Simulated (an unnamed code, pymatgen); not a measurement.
# Powder pattern of AlZnSi

Space group P-6m2 (no. 187), a = 4.4047 Å, c = 2.8446 Å.

```
site  atom    x    y    z
  1a    Zn    0    0    0
  1d    Si  1/3  2/3  1/2
  1f    Al  2/3  1/3  1/2
```

A made-up structure: cell and coordinates come from a PBEsol relaxation of a made-up starting structure.

Predict the lines for neutrons of λ = 1.225 Å, 5° to 70° (lines of intensity 0.1 or more), with isotropic B of 0.24 Å² (Zn), 0.29 Å² (Si) and 0.36 Å² (Al).

| 2θ (°) | d (Å) | I | hkl |
| --- | --- | --- | --- |
| 18.480 | 3.8146 | 6.0 | 100 |
| 24.868 | 2.8446 | 1.0 | 001 |
| 31.161 | 2.2804 | 100.0 | 101 |
| 32.295 | 2.2024 | 91.1 | 110 |
| 37.463 | 1.9073 | 1.6 | 200 |
| 41.185 | 1.7414 | 2.3 | 111 |
| 45.491 | 1.5842 | 49.0 | 201 |
| 50.279 | 1.4418 | 1.9 | 210 |
| 51.016 | 1.4223 | 12.9 | 002 |
| 54.722 | 1.3327 | 1.6 | 102 |
| 56.884 | 1.2860 | 65.9 | 211 |
| 57.593 | 1.2715 | 31.4 | 300 |
| 61.679 | 1.1948 | 55.9 | 112 |
| 63.692 | 1.1608 | 1.0 | 301 |
| 64.985 | 1.1402 | 1.2 | 202 |
| 67.590 | 1.1012 | 24.1 | 220 |

The strongest lines are 101 at 31.16°, 110 at 32.30° and 211 at 56.88°. Calculated with pymatgen: kinematic powder neutron diffraction, constant wavelength, bound coherent scattering lengths of natural elements, Lorentz factor 1/(sin² θ cos θ), nuclear scattering alone.

Intensity goes as |F|² × multiplicity × Lorentz factor, with F = Σ b exp(−B s²) × Σ exp 2πi(hx + ky + lz) over the elements, s = sin θ/λ (b in fm):

| hkl | s (Å⁻¹) | Zn: b·T × phase sum | Si: b·T × phase sum | Al: b·T × phase sum | abs F | m | L | I |
| --- | --- | --- | --- | --- | --- | --- | --- | --- |
| 101 | 0.219 | 5.61 × (1.00) | 4.09 × (0.50-0.87i) | 3.39 × (0.50+0.87i) | 9.4 | 12 | 14.4 | 100.0 |
| 001 | 0.176 | 5.64 × (1.00) | 4.11 × (-1.00) | 3.41 × (-1.00) | 1.9 | 2 | 22.1 | 1.0 |
| 002 | 0.352 | 5.51 × (1.00) | 4.00 × (1.00) | 3.30 × (1.00) | 12.8 | 2 | 6.0 | 12.9 |

For 101, |F| is 72 % of what all atoms in phase would give; for 001 it is 14 %.

Measured cost of the runs behind these results (AlZnSi), all on 4 threads of Intel Xeon Platinum 8259CL at 2.50GHz (Skylake/Cascade Lake), shared host:

| program | run | level | atoms | k-mesh | cutoff | wall time |
| --- | --- | --- | --- | --- | --- | --- |
| pymatgen | neutron powder pattern | – | – | – | – | 1.9 s |
| unnamed code | cell relaxation | PBEsol | 3 | 9×9×7 | 420 eV | 28 s |

[Logs are printed without paths, hosts, clocks, repeated set-up lines and the standing remarks that a program may print on its own settings, such as how far it seeks lower states.]

[A formula made up here can match a known compound.]
